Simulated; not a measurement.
# In2Se2 monolayer in a perpendicular field, part 2 of 2

Wanted: the out-of-plane response of the In2Se2 monolayer. A positive field points along +c.

Plane-wave DFT, PBEsol-D3(BJ), built-in PAW (the session's first sound run).

So far. Step 7 (Atoms held, field -0.3 V/Å): The dipole is -0.162 e·Å, and the gap 1.837 eV. Step 8 (Response, atoms held): The induced dipole is that of a conductor 7.25 Å thick.

**9. With spin-orbit coupling**

This step: plane-wave DFT, PBE, fully relativistic PAW with spin-orbit coupling.

Heavy atoms split their bands by spin-orbit coupling, so this run uses fully relativistic files and two-component states.

input.yaml reads:

```yaml
crystal:
  lattice:
    - [3.9502403591, 0.0, 0.0]
    - [-1.9751201795, 3.421008502, 0.0]
    - [0.0, 0.0, 23.3548576354]
  atoms:
    - { symbol: Se, position: [0.3333333333, 0.6666666667, 0.3853588037] }
    - { symbol: In, position: [0.0, 0.0, 0.4410555377] }
    - { symbol: In, position: [0.0, 0.0, 0.5589444623] }
    - { symbol: Se, position: [0.3333333333, 0.6666666667, 0.6146411963] }
kpoints:
  mp_grid: { grid: [12, 12, 1] }
  band_path: { path: [[0, 0, 0], [0.12, 0, 0]], npoints: 24 }
hamiltonian:
  xc: pbe
  pseudopotentials: { kind: paw_fr }
magnetization:
  noncollinear: true
  spin_orbit: true
scf:
  occupations: { method: fermi_dirac, width: 0.05 }
  convergence: { dr2_threshold: 1.0e-09 }
efield:
  axis: 3
  dipole_correction: true
  ramp_position: 0.97
  ramp_width: 0.06
  amplitude: 0
output:
  write_potential: true
  write_density: true
  volumetric_format: npy
```

The run is started by

```sh
dft run input.yaml --threads 4 --pin off --max-ram 6144MiB --backend cpu --events-out ev --progress --plain --runs-dir out
```

The job ended after 75 s (4 threads of Arm Neoverse V2, shared host; peak memory 2.2 GiB; 4.9 min of CPU time).

This step gave:

| Quantity | Value |
| --- | --- |
| gap on the k-mesh | 1.873 eV |
| dipole along the normal | -1.72e-8 e·Å |
| gap along the path | 1.879 eV |
| smallest direct gap along the path | 1.902 eV |
| ionisation energy, upper face | 5.995 eV |
| electron affinity, upper face | 4.116 eV |
| gap, the smaller of path and mesh | 1.873 eV |

The electronic bands at the labelled points (eV, zero at the Fermi level of the run, which the smearing sets inside the gap):

```
  point  band 55  band 56  band 57  band 58  band 59  band 60  band 61  band 62
      Γ    -1.14    -1.14    -1.05    -1.05     0.86     0.86     2.06     2.06
halfway    -1.28    -1.28    -1.03    -1.03     1.08     1.08     2.29     2.29
    end    -1.46    -1.46    -1.02    -1.02     1.50     1.50     2.72     2.72
```

The gap is 1.87 eV, with the valence edge 6.00 eV and the conduction edge 4.12 eV under the upper vacuum level.

**10. Spin splitting near the zone centre, field 0**

This step: plane-wave DFT, PBE, fully relativistic PAW with spin-orbit coupling; spin splitting near the zone centre.

Levels that meet at the zone centre are followed outwards; a split that grows in proportion to k gives the Rashba parameter as ΔE/2k.

Numbers from this step:

* largest split over 2k that stays linear in k: 0 eV Å

Groups of levels that meet at the zone centre and whose split, tested at two k, grows in proportion to k or stays under 1 meV; groups that fail this test are left out. Spin splitting, by row:

```
level at the first point (eV from the Fermi level)  states  split at k = 0.028 1/A (eV)  split over 2k (eV Å)
                                            -1.525       2                            0                     0
                                            -1.516       2                            0                     0
                                            -1.218       2                            0                     0
                                            -1.142       2                            0                     0
                                            -1.046       2                            0                     0
                                            0.8562       2                            0                     0
                                             2.059       2                            0                     0
```

**11. With spin-orbit coupling, field 0.3 V/Å**

This step: plane-wave DFT, PBE, fully relativistic PAW with spin-orbit coupling.

The same in a field along the normal.

Edit input.yaml of step 9 so:

```diff
@@ -27,3 +27,3 @@
   ramp_width: 0.06
-  amplitude: 0
+  amplitude: 0.3
 output:
```

Wall time 79 s (4 threads); peak memory 2.2 GiB; 5.2 min of CPU time.

Numbers from this step:

| Item | Value |
| --- | --- |
| gap on the k-mesh | 1.868 eV |
| dipole along the normal | 0.1625 e·Å |
| gap along the path | 1.871 eV |
| smallest direct gap along the path | 1.900 eV |
| gap, the smaller of path and mesh | 1.868 eV |

The dipole is 0.162 e·Å, and the gap 1.868 eV.

**12. Spin splitting near the zone centre, field 0.3 V/Å**

This step: plane-wave DFT, PBE, fully relativistic PAW with spin-orbit coupling; spin splitting near the zone centre.

Numbers from this step:

* largest split over 2k that stays linear in k: 0.5154 eV Å

**13. A changed input**

This step: plane-wave DFT, PBEsol-D3(BJ), built-in PAW.

An input spoilt on purpose, to show how the run answers: it repeats the earlier run at 0.1 V/Å with efield.ramp_width from 0.06 to 0.9, and scf.max_iter set to 100.

input.yaml, the sections that differ from step 11:

```yaml
kpoints:
  mp_grid: { grid: [12, 12, 1] }
  band_path:
    path: [[0, 0, 0], [0.5, 0, 0], [0.33333333, 0.33333333, 0], [0, 0, 0]]
    npoints: 16
hamiltonian:
  xc: pbesol
  dispersion: d3bj
scf:
  occupations: { method: fermi_dirac, width: 0.05 }
  convergence: { dr2_threshold: 1.0e-10 }
  max_iter: 100
efield:
  axis: 3
  dipole_correction: true
  ramp_position: 0.97
  ramp_width: 0.9
  amplitude: 0.1
# crystal, output: as in step 11
# magnetization: removed
```

Wall time 0.3 s (4 threads); peak memory 0.34 GiB.

The input was rejected at the start.

The program's message: “Error: efield: ion 0 (Se) at fractional coordinate 0.3854 along the field axis lies inside the sawtooth ramp with 2 of the planes that the density is read on at each end, [0.9575, 0.8825] — the ramp m …”

The fault put into the input: a ramp so wide that it reaches the atoms.

**14. Varying the input**

Another changed input: it repeats the earlier run at 0.1 V/Å with scf.lower_state_search to full, crystal.symmetry to detect: false and accuracy to low.

Edit input.yaml of step 13 so:

```diff
@@ -10,2 +10,3 @@
     - { symbol: Se, position: [0.3333333333, 0.6666666667, 0.6146411963] }
+  symmetry: { detect: false }
 kpoints:
@@ -21,3 +22,3 @@
   convergence: { dr2_threshold: 1.0e-10 }
-  max_iter: 100
+  lower_state_search: full
 efield:
@@ -26,3 +27,3 @@
   ramp_position: 0.97
-  ramp_width: 0.9
+  ramp_width: 0.06
   amplitude: 0.1
@@ -32 +33,2 @@
   volumetric_format: npy
+accuracy: low
```

Wall time 1.7 min (4 threads); peak memory 1.1 GiB.

```
                               quantity  this run  earlier run  difference
          dipole along the normal (e·Å)   0.05411      0.05411      9.8e-8
                gap along the path (eV)     1.840        1.840           0
smallest direct gap along the path (eV)     1.926        1.926           0
                 gap on the k-mesh (eV)     1.844        1.844     -1.6e-7
```

Nothing in the table moves by 0.01 in its unit (for the dipole 0.5 % and 5e-5 e·Å).

The change did no harm here.

**15. Results**

```
gap without field                                       : 1.84 eV
ionisation energy, upper face                           : 6.06 eV
electron affinity, upper face                           : 4.22 eV
equivalent conductor thickness, atoms held              : 7.25 Å
largest split over 2k that stays linear in k at 0 V/Å   : 0 eV Å
largest split over 2k that stays linear in k at 0.3 V/Å : 0.515 eV Å
```

What this shows: The induced dipole equals that of a perfect conductor 7.25 Å thick, while the outer atoms lie 5.35 Å apart; an out-of-plane ε follows only once a thickness t is chosen, by 1 − 1/ε = 7.25 Å / t. The gap stays within 0.01 eV of 1.84 eV over the fields run, up to 0.5 V/Å in size. Semilocal functionals give gaps that are too small, and excitons are not included. The field series itself is without spin-orbit coupling. With this functional, D3(BJ) tends to leave the relaxed cell short of measured lattice constants, by some per cent.

[Logs are printed without paths, hosts, clocks, repeated set-up lines and the standing remarks that a program may print on its own settings, such as how far it seeks lower states.]

[Hosts, paths, dates, database ids (printed as entryN), source tags and the programs' standing remarks are cut or masked in the printed files.]

[Maps of the electrostatic potential energy from the program leave out the sawtooth potential of an applied field or a dipole correction, so their vacuum need not be flat; planar profiles and work functions include it.]
